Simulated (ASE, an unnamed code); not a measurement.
# Settings and their price: random fluorite-type alloy of CaF2 and CdF2 (96 atoms)

The cell holds 96 atoms: 12 Ca, 64 F and 20 Cd. Cell: a = 10.835 Å, b = 10.835 Å, c = 10.835 Å, α = 90.0°, β = 90.0°, γ = 90.0°. It derives from CaF2 (fluorite-type) and CdF2, repeated 2×2×2. Fluorite-type CaF2, 2 x 2 x 2 conventional cells, 20 of 32 Ca sites given to Cd at random (x = 0.625), lattice by Vegard's rule (a = 5.417 Å); every coordinate displaced by a Gaussian of 0.09 Å.

Geometry: as in the input.

Reference run: Kohn-Sham DFT, PBE, PAW (set soft_2), plane waves (unnamed code), cutoff 420 eV, Γ point, fixed occupations.

- r.m.s. force component: 0.8303 eV/Å
- pressure: 7.133 GPa
- gap (highest filled to lowest empty level): 3.284 eV
- SCF cycles: 9
- time: 92 s on 8 threads of Arm Neoverse V1, shared host

**Question.** The same geometry is run again with each of these changes. How far do the results move, and how long does each run take?
- support functions medium
- cutoff 600 eV
- cutoff 350 eV
- norm-conserving potentials (1320 eV)
- hamiltonian.pseudopotentials.accuracy = "standard" and hamiltonian.pseudopotentials.kind = "nc"

Differences are against the plane-wave reference (Kohn-Sham DFT, PBE, PAW (set soft_2), plane waves), whose r.m.s. force component is 0.830 eV/Å. Energies are set beside the reference only for runs with its functional, potentials and electron count. The program adds a Pulay correction for the finite basis to its stress, so pressure follows the cutoff otherwise than in a code without one. Times are for 8 threads of Arm Neoverse V1, shared host. The reference's time includes Bader charges, ELF and grids, which some other runs skip.

| run | Δ force, r.m.s. (meV/Å) | share of r.m.s. force (%) | Δ energy (meV/atom) | Δ pressure (GPa) | Δ gap (eV) | cycles | time | host memory (GiB) |
| --- | --- | --- | --- | --- | --- | --- | --- | --- |
| reference | - | - | - | - | - | 9 | 92 s | 2.1 |
| support functions medium | 0.763 | 0.0919 | -6.18 | -0.0055 | -3.0e-4 | 13 | 2.5 min | 5.0 |
| cutoff 600 eV | 0.585 | 0.0705 | -4.34 | -0.0013 | 2.0e-4 | 9 | 32 s | 3.3 |
| cutoff 350 eV | 6.20 | 0.747 | 73.6 | -0.0274 | 0.0011 | 9 | 16 s | 1.8 |
| norm-conserving potentials (1320 eV) | 3.22 | 0.388 | - | -0.0438 | -0.0092 | 13 | 1.9 min | 8.6 |
| hamiltonian.pseudopotentials.accuracy = "standard" and hamiltonian.pseudopotentials.kind = "nc" | 4.79 | 0.576 | - | -0.229 | 0.0168 | 12 | 2 min | 9.0 |

The change to norm-conserving potentials (1320 eV) moves the forces by 3.2 meV/Å r.m.s. (0.39 %). Left aside here: hamiltonian.pseudopotentials.accuracy = "standard" and hamiltonian.pseudopotentials.kind = "nc" (4.8 meV/Å). Among numerical settings the force difference runs from 0.58 meV/Å (cutoff 600 eV) to 6.2 meV/Å (cutoff 350 eV). At 96 atoms the run with support functions medium takes roughly 1.7 times the time of plane waves (whose run also made extra analyses, so the like-for-like ratio is larger), in 13 SCF cycles against 9. In energy the support functions at preset levels lie below plane waves at 420 eV. Their grid holds more waves than that cutoff, so part of the difference is likely the reference's own basis error. 

[Hosts, paths, dates, database ids (printed as entryN), source tags and the programs' standing remarks are cut or masked in the printed files.]
